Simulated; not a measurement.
# PtS2 (model cell, started as rutile): phonon inputs changed, part 2 of 2

Aim: a phonon run on PtS2 (model cell, started as rutile) at the usual settings, then tests of other inputs against it.

DFT PBE, scalar-relativistic, plane waves, PAW.

So far. Step 2 (Linear response at the zone centre): Before it was imposed, the acoustic sum rule was missed by 1.8e-5 eV/Å². Small misses are needed for a sound result but don't prove that mesh and cutoff are converged. The lowest optical mode is imaginary, 158.7i cm⁻¹, so the energy falls along it. Step 3 (Phonons on a q mesh): Symmetry leaves 2 wavevectors to solve. The lowest mode among them, the acoustic zeros apart, lies at Γ and is imaginary, 158.7i cm⁻¹, so the energy falls along it.

The structure was built from a prototype and need not be the compound's stable phase.

### Step 4. Test: fixed occupations

The change under test: fixed occupations. Fixed occupations suit insulators. Against the base run the input also has a cap on SCF iterations.

input.yaml

```yaml
crystal:
  lattice:
    - [5.4509941254, 0.0, 0.0]
    - [0.0, 5.4509941254, 0.0]
    - [0.0, 0.0, 3.8209341452]
  atoms:
    - { symbol: Pt, position: [0.0, 0.0, 0.0] }
    - { symbol: Pt, position: [0.5, 0.5, 0.5] }
    - { symbol: S, position: [0.309970807, 0.309970807, 0.0] }
    - { symbol: S, position: [0.690029193, 0.690029193, 0.0] }
    - { symbol: S, position: [0.809970807, 0.190029193, 0.5] }
    - { symbol: S, position: [0.190029193, 0.809970807, 0.5] }
kpoints:
  mp_grid: { grid: [6, 6, 8] }
hamiltonian:
  xc: pbe
scf:
  occupations: { method: fixed }
  max_iter: 60
output:
  eigenvalues: true
phonons:
  method: dfpt
  qmesh: [1, 1, 2]
  temperatures: { t_max: 1000, t_step: 50 }
  qpath:
    path:
      - [[0.0, 0.0, 0.0], [0.0, 0.5, 0.0], [0.5, 0.5, 0.0], [0.0, 0.0, 0.0], [0.0, 0.0, 0.5], [0.0, 0.5, 0.5], [0.5, 0.5, 0.5], [0.0, 0.0, 0.5]]
      - [[0.0, 0.5, 0.0], [0.0, 0.5, 0.5]]
      - [[0.5, 0.5, 0.0], [0.5, 0.5, 0.5]]
    npoints: 10
```

Launch:

```sh
$ dft run input.yaml --threads 8 --pin off --max-ram 14336MiB --backend cpu --events-out ev --progress --plain --runs-dir out
```

Numbers of over 12 decimals in the logs are rounded to 6 here.

Output:

```text
Engine: dft, aarch64-unknown-linux-gnu
Pseudopotentials: kind: paw
Pseudopotential: Pt, paw, valence charge 18, recommended cutoff 420 eV (normal), Pt.paw
Pseudopotential: S, paw, valence charge 6, recommended cutoff 420 eV (normal), S.paw
Functional definition: PBE
  parameter kappa = 0.804
  parameter beta = 0.066725
  exchange = pbe_x(kappa = kappa, mu = beta*pi^2/3)
  correlation = pbe_c(beta = beta)
Crystal: 6 atoms, lattice volume = 113.533 Å³
Basis set: ecut = 420 eV, 2217 PW (Γ), exchange–correlation on 80×80×60 points (8 copies of the dense FFT grid, shifted against one another)
Bands: 36, of which v1, the nominal top of the filled ones, is band 30 counted from 1 (29 counted from 0)
Symmetry: 16 space group operations
k-points: 50 of 288
Non-local potential: Pt, projectors of the file, l = 0: 3, l = 1: 2, l = 2: 2, l = 3: 1
Non-local potential: S, projectors of the file, l = 0: 2, l = 1: 2, l = 2: 2
PAW form: soft (Blöchl's): semilocal exchange-correlation on the pseudo side does not see the compensation charge
PAW one-centre angular grid: Pt, 590 points (default); XC on 64 Gauss nodes
PAW one-centre angular grid: S, 110 points (default); XC on 64 Gauss nodes
Initial density: superposition of atomic densities (neutral atoms: chi_scale 0, normalization atom), corrected by the library's trained network
Initial wavefunctions: pseudopotential atomic-orbital guess
Functional: x = pbe(κ = 0.804, μ = 0.219515), c = pbe(β = 0.066725)
SCF iter   1: F=—  HF=-28654.356221 eV  |F-HF|=—  |Δ(HF+E_count)|=         —  Δρ=5.26e-3  dr2=1.30e-2  ethr=1.77e-3  ⟨swp⟩=4.8  Hψ=6390  notcnv=0  defer=185
preconditioner: auto → Resta (q_TF=auto, 2.453 Å⁻¹)  ε∞=8.5  [insulator: Δε(μ)=0.013 eV  Ē_g=8.439 eV  n_scr=30 (ndim 8)  ℏωp=23.1 eV  f_vac=0.000  ε∞_Penn≈8.5]
SCF iter   2: F=—  HF=-28654.355253 eV  |F-HF|=—  |Δ(HF+E_count)|=   9.68e-4  Δρ=2.65e-3  dr2=3.44e-3  ethr=2.17e-5  ⟨swp⟩=2.1  Hψ=3394  notcnv=0  defer=196
SCF iter   3: F=—  HF=-28654.355105 eV  |F-HF|=—  |Δ(HF+E_count)|=   1.48e-4  Δρ=3.17e-4  dr2=8.11e-5  ethr=5.73e-6  ⟨swp⟩=2.0  Hψ=2852  notcnv=0  defer=197
SCF iter   4: F=—  HF=-28654.355143 eV  |F-HF|=—  |Δ(HF+E_count)|=   3.84e-5  Δρ=1.54e-4  dr2=3.67e-5  ethr=1.35e-7  ⟨swp⟩=2.0  Hψ=2669  notcnv=0  defer=104
SCF iter   5: F=—  HF=-28654.355147 eV  |F-HF|=—  |Δ(HF+E_count)|=   3.91e-6  Δρ=5.88e-5  dr2=4.31e-6  ethr=6.12e-8  ⟨swp⟩=2.0  Hψ=2574  notcnv=0  defer=100
SCF iter   6: F=—  HF=-28654.355153 eV  |F-HF|=—  |Δ(HF+E_count)|=   5.41e-6  Δρ=1.37e-5  dr2=2.12e-7  ethr=7.19e-9  ⟨swp⟩=2.1  Hψ=2490  notcnv=0  defer=100
SCF iter   7: F=—  HF=-28654.355153 eV  |F-HF|=—  |Δ(HF+E_count)|=   2.73e-7  Δρ=2.03e-6  dr2=4.46e-9  ethr=3.54e-10  ⟨swp⟩=2.0  Hψ=2742  notcnv=0  defer=100
SCF iter   8: F=—  HF=-28654.355153 eV  |F-HF|=—  |Δ(HF+E_count)|=   6.96e-9  Δρ=4.09e-7  dr2=2.60e-10  ethr=7.43e-12  ⟨swp⟩=2.0  Hψ=2796  notcnv=0  defer=100
SCF iter   9: F=—  HF=-28654.355153 eV  |F-HF|=—  |Δ(HF+E_count)|=  2.73e-10  Δρ=9.58e-8  dr2=1.42e-11  ethr=1.00e-12  ⟨swp⟩=2.1  Hψ=2481  notcnv=0  defer=100
SCF iter  10: F=-28654.355153 eV  HF=-28654.355153 eV  |F-HF|=3.64e-12  |Δ(HF+E_count)|=  3.64e-12  Δρ=2.64e-8  dr2=1.34e-12  ethr=1.00e-12  ⟨swp⟩=11.0  Hψ=9633  notcnv=0
SCF 1 converged in 10 iterations: F = -28654.355153 eV  dr2 = 1.34e-12
[...]
NSCF: frozen V_eff on 50 k-points
NSCF: frozen V_eff on 100 k-points
DFPT response loops at q = (0, 0, 0) (fractional): preconditioner auto → none (the input reference at scf.mixing.eps_inf says where Resta's filter doesn't serve); β = 0.50; Broyden in place of MSR1
NSCF: frozen V_eff on 200 k-points
Step failed. What follows is not a result of the run: it is the report of the last solve that finished, which converged after 10 SCF iterations.
Free energy (F): -28654.355153 eV
Harris-Foulkes:  -28654.355153 eV  (|F-HF|=3.64e-12)
Internal energy: -28654.355153 eV  (E = F + TS)
E sigma→0 (E₀):  -28654.355153 eV
Fermi energy:    10.353148 eV
--- Per-component energies (eV) ---
  E_band       = -671.098592
  E_kinetic    = 1697.020937
  E_local      = -5718.731157  (includes V_loc(G=0)·N_el)
  E_nonlocal   = 511.267175
  E_hartree    = 2193.479501
  E_xc         = -909.711360
  E_vxc        = -952.533120  (∫ρ·V_xc dr)
  E_paw        = -21307.725399  (= ΣΔE_a)
  E_vpaw       = -595.081741  (= ΣTr[D̂ρ^β])
  E_aug_tail   = 0.000394  (compensation charges beyond the density's cutoff)
  E_ewald      = -5119.955244
  E_smearing   = -0.000000  (= −TS)
  E_closure    = 0.000000  (closes the sum)
  Σ components = -28654.355153   (vs F -28654.355153, Δ=0.00e0)
--- Band table (eV; the first three rows and the last of 50) ---
  k-point 0: bands = [... 26 lower, 8.7991, 9.6993, 9.9623, 9.9623, 10.3607, 12.6635, 12.6635, 12.8742, ... 2 higher]
  k-point 1: bands = [... 26 lower, 9.2555, 9.6497, 9.9551, 9.9551, 10.1375, 12.1411, 12.1411, 12.4987, ... 2 higher]
  k-point 2: bands = [... 26 lower, 9.5147, 9.6632, 9.8858, 9.8858, 9.9611, 11.5057, 11.5057, 11.6152, ... 2 higher]
  k-point 49: bands = [... 26 lower, 9.7057, 9.7057, 9.7824, 9.7824, 11.1619, 11.1619, 11.2181, 11.2181, ... 2 higher]
End of that report.
Error: the response at this wavevector couples the highest filled band at k = (0, 0.166667, 0) (solve channel 0), 10.193292 eV, to an empty band under it a wavevector away, 10.111334 eV, and its solver takes only pairs whose filled levels lie under their empty ones. Fill the bands by a smearing (scf.occupations.method), at a wavevector that carries the k mesh onto itself
```

It took 20 s on 8 threads of Arm Neoverse V2, shared host; peak memory 1.2 GiB.

The run ended with an error after its SCF cycle had converged; no result of it is taken.

The fault put into the input: fixed occupations on a metal.

### Step 5. Summary of results

| Item | Value |
| --- | --- |
| highest optical mode at the zone centre (no LO-TO term), base | 395 cm⁻¹ |
| lowest optical zone-centre mode, base | -159 cm⁻¹ |

With fixed occupations the run ended with an error: fixed occupations on a metal. The base run itself has imaginary modes: it ran to its end, but the structure is not a minimum. The q mesh is too sparse to interpolate, so only the solved wavevectors are given. With no gap, or one that is small against the smearing, the frequencies hang on the k mesh and the smearing, most of all near Kohn anomalies. A semilocal functional can close a gap that the real compound would have, so the metallic treatment may be an artefact of the level. Spin-orbit coupling is left out, which can matter for the heavy elements here. The starting cell was built on a prototype and not taken from a measurement, so the phase need not exist. These are harmonic frequencies at zero temperature: anharmonic shifts, linewidths and thermal expansion are left out.

[Logs are printed without paths, hosts, clocks, repeated set-up lines and the standing remarks that a program may print on its own settings, such as how far it seeks lower states.]

[Hosts, paths, dates, database ids (printed as entryN), source tags and the programs' standing remarks are cut or masked in the printed files.]
